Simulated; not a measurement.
# Phonons of CdRe in the Bh ordering

The plan: relax CdRe in the Bh ordering, check its phonons, and, if the lattice is stable, compute its Eliashberg function and ρ(T).

Main program and level: unnamed code; DFT PBE, scalar-relativistic, plane waves, PAW.

The structure was built from a prototype and need not be the compound's stable phase.

## 1. Starting point

Symmetry: P-6m2, No. 187, hexagonal system. The conventional cell has a = 2.950 Å, b = 2.950 Å, c = 4.818 Å, α = 90.00°, β = 90.00°, γ = 120.00°. Nearest to Cd lie 6 Cd at 2.95 Å and 6 Re at 2.95 Å. Re has 6 Re at 2.95 Å and 6 Cd at 2.95 Å nearest. Farther neighbours are not listed.

## 2. Rough relaxation

Large forces or a large pressure at the start call for a first relaxation with loose thresholds.

The input, input.yaml:

```yaml
crystal:
  lattice:
    - [2.95022, 0.0, 0.0]
    - [-1.47511, 2.55497, 0.0]
    - [0.0, 0.0, 4.81771]
  atoms:
    - { symbol: Cd, position: [0.33333333, 0.66666667, 0.25] }
    - { symbol: Re, position: [0.66666667, 0.33333333, 0.75] }
kpoints:
  mp_grid: { grid: [9, 9, 4] }
hamiltonian:
  xc: pbe
scf:
  occupations: { method: gaussian, width: 0.1 }
output:
  forces: true
  stress: true
  eigenvalues: true
relax:
  adjacent_minimum: "off"
  f_tol: 0.05
  max_steps: 80
  cell: { stress_tol: 0.5 }
```

Launch:

```bash
$ dft run input.yaml --threads 4 --pin off --max-ram 8192MiB --backend cpu --events-out ev --progress --plain --runs-dir out
```

Numbers of over 12 decimals in the logs are rounded to 6 here.

The program printed:

```text
The last accepted step is kept in <dir> (removed where the run ends without a failure and the disk answers)
Engine: dft, x86_64-unknown-linux-gnu
Pseudopotentials: kind: paw
Pseudopotential: Cd, paw, valence charge 20, recommended cutoff 420 eV (normal), Cd.paw
Pseudopotential: Re, paw, valence charge 15, recommended cutoff 420 eV (normal), Re.paw
Functional definition: PBE
  parameter kappa = 0.804
  parameter beta = 0.066725
  exchange = pbe_x(kappa = kappa, mu = beta*pi^2/3)
  correlation = pbe_c(beta = beta)
Crystal: 2 atoms, lattice volume = 36.315 Å³
Basis set: ecut = 420 eV, 701 PW (Γ), exchange–correlation on 40×40×72 points (8 copies of the dense FFT grid, shifted against one another)
Bands: 22, of which v1, the nominal top of the filled ones, is band 18 counted from 1 (17 counted from 0)
Symmetry: 12 space group operations
Space group: P-6m2 (ITA 187), of the structure as read, at distance tolerance 3.3e-5 Å
k-points: 36 of 324 (time reversal used)
Non-local potential: Cd, projectors of the file, l = 0: 3, l = 1: 2, l = 2: 2, l = 3: 1
Non-local potential: Re, projectors of the file, l = 0: 3, l = 1: 2, l = 2: 2, l = 3: 1
PAW form: soft (Blöchl's): semilocal exchange-correlation on the pseudo side does not see the compensation charge
PAW one-centre angular grid: Cd, 590 points (default); XC on 64 Gauss nodes
PAW one-centre angular grid: Re, 590 points (default); XC on 64 Gauss nodes
Initial density: superposition of atomic densities (neutral atoms: chi_scale 0, normalization atom), corrected by the library's trained network
Initial wavefunctions: pseudopotential atomic-orbital guess
Functional: x = pbe(κ = 0.804, μ = 0.219515), c = pbe(β = 0.066725)
SCF iter   1: F=—  HF=-19121.065448 eV  |F-HF|=—  |Δ(HF+E_count)|=         —  Δρ=9.04e-3  dr2=6.40e-2  ethr=1.77e-3  ⟨swp⟩=5.0  Hψ=3047  notcnv=0
preconditioner: auto → Kerker (q_TF=auto, 2.712 Å⁻¹)  [metal: Δε(μ)=0.017 eV  Ē_g=10.073 eV  σ=0.100 eV  W_gap=0.09  n_scr=10 (ndim 8)  ℏωp=26.9 eV  f_vac=0.000  D(μ)=1.54/eV (n_scr^D=10)]
SCF iter   2: F=—  HF=-19121.056129 eV  |F-HF|=—  |Δ(HF+E_count)|=   9.32e-3  Δρ=4.49e-3  dr2=1.72e-2  ethr=1.83e-4  ⟨swp⟩=1.0  Hψ=1080  notcnv=0
SCF iter   3: F=—  HF=-19121.052625 eV  |F-HF|=—  |Δ(HF+E_count)|=   3.50e-3  Δρ=1.03e-3  dr2=1.08e-3  ethr=4.93e-5  ⟨swp⟩=1.7  Hψ=840  notcnv=0
SCF iter   4: F=—  HF=-19121.052392 eV  |F-HF|=—  |Δ(HF+E_count)|=   2.33e-4  Δρ=4.16e-4  dr2=1.07e-4  ethr=3.08e-6  ⟨swp⟩=2.0  Hψ=885  notcnv=0
SCF iter   5: F=—  HF=-19121.052365 eV  |F-HF|=—  |Δ(HF+E_count)|=   2.71e-5  Δρ=1.30e-4  dr2=6.79e-6  ethr=3.06e-7  ⟨swp⟩=2.2  Hψ=1164  notcnv=0
SCF iter   6: F=—  HF=-19121.052360 eV  |F-HF|=—  |Δ(HF+E_count)|=   5.07e-6  Δρ=2.97e-5  dr2=2.34e-7  ethr=1.94e-8  ⟨swp⟩=2.1  Hψ=1125  notcnv=0
SCF iter   7: F=-19121.052360 eV  HF=-19121.052360 eV  |F-HF|=1.96e-9  |Δ(HF+E_count)|=   3.35e-8  Δρ=5.50e-6  dr2=8.28e-9  ethr=2.86e-10  ⟨swp⟩=5.4  Hψ=3051  notcnv=0
SCF 1 converged in 7 iterations: F = -19121.052360 eV  dr2 = 8.28e-9
  greatest PAW one-centre occupation: 1.000 electrons in one spin orbital (limit 2), on the Cd atom at site 0 (counted from 0), in its partial waves of l = 0
relax step   1: F+E_penalty+E_count = -19121.05236014 eV  Δ(F+E_penalty+E_count) = +0.000e0 eV  max|allowed force component| = 1.295e-16 eV/Å  Δτ_max = 0.0000 Å  P = -10.347 GPa  Ω = 36.315 Å³  (7 SCF iters, dr2 threshold 1.00e-7 eV, accepted)
Crystal: 2 atoms, lattice volume = 32.897 Å³
Basis set: ecut = 420 eV, 665 PW (Γ), exchange–correlation on 40×40×72 points (8 copies of the dense FFT grid, shifted against one another)
Initial density: handed on by an earlier stage of this run
Initial wavefunctions: those handed on with the density
iter 1 solved again at ethr=1.24e-4 eV; its pass at ethr=3.10e-3 eV (dr2=4.35e-2 eV) is discarded
SCF iter   1: F=—  HF=-19121.186798 eV  |F-HF|=—  |Δ(HF+E_count)|=         —  Δρ=8.09e-3  dr2=4.50e-2  ethr=1.24e-4  ⟨swp⟩=1.0  Hψ=4045  notcnv=0
preconditioner: auto → Kerker (q_TF=auto, 2.757 Å⁻¹)  [metal: Δε(μ)=0.068 eV  Ē_g=10.640 eV  σ=0.100 eV  W_gap=0.36  n_scr=10 (ndim 8)  ℏωp=28.2 eV  f_vac=0.000  D(μ)=2.24/eV (n_scr^D=22)]
SCF iter   2: F=—  HF=-19121.179820 eV  |F-HF|=—  |Δ(HF+E_count)|=   6.98e-3  Δρ=4.31e-3  dr2=1.46e-2  ethr=1.24e-4  ⟨swp⟩=1.0  Hψ=792  notcnv=0
SCF iter   3: F=—  HF=-19121.176269 eV  |F-HF|=—  |Δ(HF+E_count)|=   3.55e-3  Δρ=1.18e-3  dr2=1.24e-3  ethr=4.17e-5  ⟨swp⟩=1.4  Hψ=816  notcnv=0
SCF iter   4: F=—  HF=-19121.175971 eV  |F-HF|=—  |Δ(HF+E_count)|=   2.98e-4  Δρ=2.83e-4  dr2=2.76e-5  ethr=3.54e-6  ⟨swp⟩=1.6  Hψ=1052  notcnv=0
SCF iter   5: F=—  HF=-19121.175977 eV  |F-HF|=—  |Δ(HF+E_count)|=   6.20e-6  Δρ=6.89e-5  dr2=1.33e-6  ethr=7.87e-8  ⟨swp⟩=2.1  Hψ=1203  notcnv=0
SCF iter   6: F=-19121.175977 eV  HF=-19121.175977 eV  |F-HF|=9.03e-8  |Δ(HF+E_count)|=   1.49e-7  Δρ=1.78e-5  dr2=1.51e-7  ethr=5.71e-10  ⟨swp⟩=5.8  Hψ=3210  notcnv=0
SCF 2 converged in 6 iterations: F = -19121.175977 eV  dr2 = 1.51e-7
relax step   2: F+E_penalty+E_count = -19121.17597725 eV  Δ(F+E_penalty+E_count) = -1.236e-1 eV  max|allowed force component| = 5.551e-17 eV/Å  Δτ_max = 0.0000 Å  P = +7.737 GPa  Ω = 32.897 Å³  energy of the carried Pulay correction = +2.242e-3 eV  (6 SCF iters, dr2 threshold 2.00e-7 eV, accepted)
Crystal: 2 atoms, lattice volume = 34.262 Å³
iter 1 solved again at ethr=3.53e-5 eV; its pass at ethr=3.10e-3 eV (dr2=1.24e-2 eV) is discarded
SCF iter   1: F=—  HF=-19121.211766 eV  |F-HF|=—  |Δ(HF+E_count)|=         —  Δρ=3.56e-3  dr2=1.24e-2  ethr=3.53e-5  ⟨swp⟩=1.0  Hψ=4060  notcnv=0
preconditioner: auto → Kerker (q_TF=auto, 2.738 Å⁻¹)  [metal: Δε(μ)=0.037 eV  Ē_g=10.482 eV  σ=0.100 eV  W_gap=0.20  n_scr=10 (ndim 8)  ℏωp=27.7 eV  f_vac=0.000  D(μ)=1.42/eV (n_scr^D=10)]
SCF iter   2: F=—  HF=-19121.209886 eV  |F-HF|=—  |Δ(HF+E_count)|=   1.88e-3  Δρ=1.71e-3  dr2=3.97e-3  ethr=3.53e-5  ⟨swp⟩=1.0  Hψ=792  notcnv=0
SCF iter   3: F=—  HF=-19121.208997 eV  |F-HF|=—  |Δ(HF+E_count)|=   8.90e-4  Δρ=6.25e-4  dr2=4.33e-4  ethr=1.13e-5  ⟨swp⟩=1.5  Hψ=823  notcnv=0
SCF iter   4: F=—  HF=-19121.208880 eV  |F-HF|=—  |Δ(HF+E_count)|=   1.17e-4  Δρ=1.80e-4  dr2=1.24e-5  ethr=1.24e-6  ⟨swp⟩=2.0  Hψ=922  notcnv=0
SCF iter   5: F=—  HF=-19121.208880 eV  |F-HF|=—  |Δ(HF+E_count)|=   4.78e-7  Δρ=3.91e-5  dr2=5.97e-7  ethr=3.55e-8  ⟨swp⟩=2.1  Hψ=1142  notcnv=0
SCF iter   6: F=-19121.208880 eV  HF=-19121.208880 eV  |F-HF|=3.63e-9  |Δ(HF+E_count)|=   3.81e-8  Δρ=9.61e-6  dr2=2.33e-8  ethr=5.71e-10  ⟨swp⟩=5.1  Hψ=3150  notcnv=0
SCF 3 converged in 6 iterations: F = -19121.208880 eV  dr2 = 2.33e-8
relax step   3: F+E_penalty+E_count = -19121.20888006 eV  Δ(F+E_penalty+E_count) = -3.290e-2 eV  max|allowed force component| = 5.089e-17 eV/Å  Δτ_max = 0.0000 Å  P = -0.419 GPa  Ω = 34.262 Å³  energy of the carried Pulay correction = +1.319e-3 eV  (6 SCF iters, dr2 threshold 2.00e-7 eV, accepted)
[...]
relax step   4: F+E_penalty+E_count = -19121.20981228 eV  Δ(F+E_penalty+E_count) = -9.322e-4 eV  max|allowed force component| = 1.318e-16 eV/Å  Δτ_max = 0.0000 Å  P = +0.019 GPa  Ω = 34.214 Å³  energy of the carried Pulay correction = +1.351e-3 eV  (4 SCF iters, dr2 threshold 2.00e-7 eV, accepted)
Initial wavefunctions: pseudopotential atomic-orbital guess (no wavefunctions were taken with the density)
iter 1 solved again at ethr=9.56e-9 eV; its pass at ethr=3.10e-3 eV (dr2=3.35e-6 eV) is discarded
SCF iter   1: F=—  HF=-19121.208494 eV  |F-HF|=—  |Δ(HF+E_count)|=         —  Δρ=2.58e-4  dr2=3.13e-6  ethr=9.56e-9  ⟨swp⟩=3.3  Hψ=5258  notcnv=0
preconditioner: auto → Kerker (q_TF=auto, 2.739 Å⁻¹)  [metal: Δε(μ)=0.073 eV  Ē_g=10.435 eV  σ=0.100 eV  W_gap=0.36  n_scr=10 (ndim 8)  ℏωp=27.7 eV  f_vac=0.000  D(μ)=1.50/eV (n_scr^D=10)]
SCF iter   2: F=—  HF=-19121.208508 eV  |F-HF|=—  |Δ(HF+E_count)|=   1.35e-5  Δρ=1.34e-4  dr2=9.05e-7  ethr=8.94e-9  ⟨swp⟩=2.1  Hψ=1347  notcnv=0
SCF iter   3: F=—  HF=-19121.208508 eV  |F-HF|=—  |Δ(HF+E_count)|=   7.01e-7  Δρ=1.77e-5  dr2=2.04e-8  ethr=2.59e-9  ⟨swp⟩=2.2  Hψ=1351  notcnv=0
SCF iter   4: F=-19121.208508 eV  HF=-19121.208508 eV  |F-HF|=6.22e-10  |Δ(HF+E_count)|=   1.38e-8  Δρ=2.90e-6  dr2=1.84e-9  ethr=5.71e-12  ⟨swp⟩=4.6  Hψ=2669  notcnv=0
SCF 5 converged in 4 iterations: F = -19121.208508 eV  dr2 = 1.84e-9
relax step   5: F+E_penalty+E_count = -19121.20850848 eV  Δ(F+E_penalty+E_count) = +1.304e-3 eV  max|allowed force component| = 1.388e-16 eV/Å  Δτ_max = 0.0000 Å  P = +0.016 GPa  Ω = 34.214 Å³  stress off target by 3.79e-2 GPa  SCF on the basis re-selected at this cell (its energy is not comparable with the rows above)  (4 SCF iters)
basis re-selected at this cell: Δ(F+E_penalty+E_count) = +1.304e-3 eV, ΔP = -0.004 GPa vs the last step (what re-selecting the basis moved, of the pressure what is left beyond the Pulay correction that the steps carried, after the strain that the cell walked since its last selection, with what the two solves' SCF thresholds leave and, on support functions, any second-order correction that the steps lacked; it is no m [...]
SCF converged after 4 iterations
Free energy (F): -19121.208508 eV
Harris-Foulkes:  -19121.208508 eV  (|F-HF|=6.22e-10)
Internal energy: -19121.201016 eV  (E = F + TS)
E sigma→0 (E₀):  -19121.204762 eV
Entropy (-TS):   -0.007493 eV (-3.746 meV/atom)
Fermi energy:    19.731388 eV
--- Per-component energies (eV) ---
  E_band       = -428.862846
  E_kinetic    = 1041.818905
  E_local      = -3557.599421  (includes V_loc(G=0)·N_el)
  E_nonlocal   = 81.832620
  E_hartree    = 1604.952520
  E_xc         = -580.035776
  E_vxc        = -525.037400  (∫ρ·V_xc dr)
  E_paw        = -12740.221183  (= ΣΔE_a)
  E_vpaw       = -679.782998  (= ΣTr[D̂ρ^β])
  E_aug_tail   = -0.000061  (compensation charges beyond the density's cutoff)
  E_ewald      = -4971.948619
  E_smearing   = -0.007493  (= −TS)
  E_closure    = 0.000000  (closes the sum)
  Σ components = -19121.208508   (vs F -19121.208508, Δ=0.00e0)
--- Forces (eV/Å), atoms counted from 1 ---
  atom   1  Cd     0.00000000    -0.00000000     0.00000000
  atom   2  Re    -0.00000000     0.00000000    -0.00000000
  max |Σ_I F_I| component: 5.55e-17 eV/Å
--- Stress (GPa, compression-positive) ---
        0.004529       0.000000       0.000000
       -0.000000       0.004529      -0.000000
       -0.000000      -0.000000       0.037924
  P = ⅓ Tr σ = 0.0157 GPa (0.157 kbar)
--- Band table (eV; the first three rows and the last of 36) ---
  k-point 0: bands = [... 14 lower, 14.8238, 17.6495, 18.6033, 18.6033, 21.1952, 21.1952, 22.9854, 33.3914]
  k-point 1: bands = [... 14 lower, 13.9939, 16.8881, 18.6334, 18.6334, 21.1869, 21.1869, 25.1001, 32.3239]
  k-point 2: bands = [... 14 lower, 12.1933, 16.5382, 18.6648, 18.6648, 21.1766, 21.1766, 27.7957, 30.7757]
  k-point 35: bands = [... 14 lower, 17.1278, 17.4476, 17.9375, 19.7381, 21.6222, 24.2427, 25.2563, 25.9037]
--- Relaxed structure (4 steps of the walk, 4 accepted, 1 SCFs on fresh bases) ---
  F+E_penalty+E_count = -19121.20850848 eV   max|allowed force component| = 1.388e-16 eV/Å   (the final SCF, on the basis selected at the relaxed cell)
  cell:  # Å, volume = 34.2145 Å³
    - [2.824509, 0, 8.028351610319074e-19]
    - [-1.412254, 2.446096, -4.0141758051595353e-19]
    - [1.311028856266701e-18, 0, 4.952148]
  atoms:
    - { symbol: Cd, position: [0.333333, 0.666667, 0.250000] }
    - { symbol: Re, position: [0.666667, 0.333333, 0.75] }
```

The job ended after 2.4 s (4 threads of Intel Xeon Platinum 8559C (Emerald Rapids), shared host; peak memory 0.43 GiB).

Step by step:

```
step  energy less that of the first step (eV)  largest force component (eV/Å)  pressure (GPa)  volume (Å³)
   1                                   0.0000                          0.0000          -10.35        36.31
   2                                  -0.1236                          0.0000            7.74        32.90
   3                                  -0.1565                          0.0000           -0.42        34.26
   4                                  -0.1575                          0.0000            0.02        34.21
  5*                                  -0.1561                          0.0000            0.02        34.21
```

Relaxation steps marked * repeat the geometry before them on a plane-wave basis chosen anew for their cell, so energy and pressure can jump there.

The run keeps the 12 symmetry operations that it works with, so distortions that break them were not tested.

```
conventional cell, symmetrised  before  after  change
                         a (Å)   2.950  2.825  -4.3 %
                         b (Å)   2.950  2.825  -4.3 %
                         c (Å)   4.818  4.952  +2.8 %
              volume (Å³/atom)   18.16  17.11  -5.8 %
```

Final coordinates:

```xyz
2
Lattice="2.8245 0.0000 0.0000 -1.4123 2.4461 0.0000 0.0000 0.0000 4.9521" Properties=species:S:1:pos:R:3 pbc="T T T"
Cd    0.0000    1.6307    1.2380
Re    1.4123    0.8154    3.7141
```

Numbers from this step:

```
pressure          : 0.01566 GPa
volume per atom   : 17.11 Å³
metallic on mesh  : yes
gap on the k-mesh : 0 eV
```

The largest force is now zero by symmetry and the largest stress component 0.038 GPa.

## 3. Relaxation

The structure is brought to rest under this functional.

input.yaml, the sections that differ from step 2:

```yaml
crystal:
  lattice:
    - [2.8245088372, 0.0, 0.0]
    - [-1.4122544186, 2.4460964062, 0.0]
    - [0.0, 0.0, 4.9521482635]
  atoms:
    - { symbol: Cd, position: [0.3333333333, 0.6666666667, 0.25] }
    - { symbol: Re, position: [0.6666666667, 0.3333333333, 0.75] }
kpoints:
  mp_grid: { grid: [12, 12, 6] }
relax:
  adjacent_minimum: "off"
  f_tol: 0.005
  max_steps: 80
  cell: { stress_tol: 0.05 }
# hamiltonian, scf, output: as in step 2
```

The program printed:

```text
[the first part of the log is left out]
  E_hartree    = 1599.921401
  E_xc         = -580.097307
  E_vxc        = -525.127923  (∫ρ·V_xc dr)
  E_paw        = -12740.153345  (= ΣΔE_a)
  E_vpaw       = -679.644016  (= ΣTr[D̂ρ^β])
  E_aug_tail   = -0.000061  (compensation charges beyond the density's cutoff)
  E_ewald      = -4979.397346
  E_smearing   = -0.004850  (= −TS)
  E_closure    = 0.000000  (closes the sum)
  Σ components = -19121.212875   (vs F -19121.212875, Δ=0.00e0)
[...]
--- Stress (GPa, compression-positive) ---
        0.000242       0.000000       0.000000
        0.000000       0.000242       0.000000
        0.000000       0.000000      -0.000688
  P = ⅓ Tr σ = -0.0001 GPa (-0.001 kbar)
--- Band table (eV; the first three rows and the last of 76) ---
[...]
--- Relaxed structure (5 steps of the walk, 4 accepted, 1 SCFs on fresh bases) ---
[...]
cell:  # Å, volume = 34.1020 Å³
    - [2.831393, 0, 0.0]
    - [-1.415697, 2.452059, 0.0]
    - [0.0, 0.0, 4.911893]
  atoms:
    - { symbol: Cd, position: [0.333333, 0.666667, 0.250000] }
    - { symbol: Re, position: [0.666667, 0.333333, 0.750000] }
```

It took 4.9 s on 4 threads; peak memory 0.47 GiB.

The steps of the relaxation:

```
step  energy less that of the first step (eV)  largest force component (eV/Å)  pressure (GPa)  volume (Å³)
   1                                   0.0000                          0.0000           -0.35        34.21
   2                                   0.0019                          0.0000            1.39        33.81
   3                                  -0.0020                          0.0000           -0.38        34.17
   4                                  -0.0022                          0.0000            0.14        34.08
   5                                  -0.0022                          0.0000            0.00        34.10
   6                                  -0.0021                          0.0000            0.00        34.10
```

The log counts 1 steps on a newly chosen plane-wave basis, not all of them marked here; energy and pressure can jump at such steps. Relaxation step 2 was tried and not accepted.

```
conventional cell, symmetrised  before  after  change
                         a (Å)   2.825  2.831  +0.2 %
                         b (Å)   2.825  2.831  +0.2 %
                         c (Å)   4.952  4.912  -0.8 %
              volume (Å³/atom)   17.11  17.05  -0.3 %
```

The relaxed structure:

```
Cd Re
1.0
     2.83139    0.00000    0.00000
    -1.41570    2.45206    0.00000
     0.00000    0.00000    4.91189
Cd Re
1 1
Direct
  0.33333 0.66667 0.25000
  0.66667 0.33333 0.75000
```

This step gave:

```yaml
pressure: -6.80e-5 GPa
volume_per_atom: 17.05 Å³
```

The largest force is now zero by symmetry and the largest stress component 6.9e-4 GPa.

## 4. Relaxing tightly for phonons

No force is left; the cell is relaxed once more with another smearing and tight thresholds.

input.yaml, the sections that differ from step 3:

```yaml
crystal:
  lattice:
    - [2.8313933464, 0.0, 0.0]
    - [-1.4156966732, 2.4520585661, 0.0]
    - [0.0, 0.0, 4.9118927264]
  atoms:
    - { symbol: Cd, position: [0.3333333333, 0.6666666667, 0.25] }
    - { symbol: Re, position: [0.6666666667, 0.3333333333, 0.75] }
scf:
  occupations: { method: methfessel_paxton, width: 0.2 }
relax:
  adjacent_minimum: "off"
  f_tol: 0.001
  max_steps: 60
  cell: { stress_tol: 0.01 }
# kpoints, hamiltonian, output: as in step 3
```

The program printed:

```text
[the first part of the log is left out]
  E_hartree    = 1599.655951
  E_xc         = -580.103102
  E_vxc        = -525.135224  (∫ρ·V_xc dr)
  E_paw        = -12740.151685  (= ΣΔE_a)
  E_vpaw       = -679.642965  (= ΣTr[D̂ρ^β])
  E_aug_tail   = -0.000062  (compensation charges beyond the density's cutoff)
  E_ewald      = -4979.810228
  E_smearing   = 0.004000  (= −TS)
  E_closure    = 0.000000  (closes the sum)
  Σ components = -19121.209228   (vs F -19121.209228, Δ=0.00e0)
[...]
--- Stress (GPa, compression-positive) ---
        0.008438       0.000000      -0.000000
        0.000000       0.008438      -0.000000
       -0.000000      -0.000000       0.006335
  P = ⅓ Tr σ = 0.0077 GPa (0.077 kbar)
--- Band table (eV; the first three rows and the last of 76) ---
[...]
--- Relaxed structure (4 steps of the walk, 3 accepted, 1 SCFs on fresh bases) ---
[...]
cell:  # Å, volume = 34.0948 Å³
    - [2.831523, 0.0, 0.0]
    - [-1.415762, 2.452171, 0.0]
    - [0.0, 0.0, 4.910403]
  atoms:
    - { symbol: Cd, position: [0.333333, 0.666667, 0.25] }
    - { symbol: Re, position: [0.666667, 0.333333, 0.750000] }
```

Wall time 3.8 s (4 threads); peak memory 0.48 GiB.

Little changed from the start: no atom moved by 0.005 Å and no cell edge by 0.1 %.

Numbers from this step:

```
pressure : 0.007737 GPa
```

The largest force is now zero by symmetry and the largest stress component 0.0084 GPa, small enough for phonons.

(Continued in part 2 of 3.)

[Logs are printed without paths, hosts, clocks, repeated set-up lines and the standing remarks that a program may print on its own settings, such as how far it seeks lower states.]

[Hosts, paths, dates, database ids (printed as entryN), source tags and the programs' standing remarks are cut or masked in the printed files.]
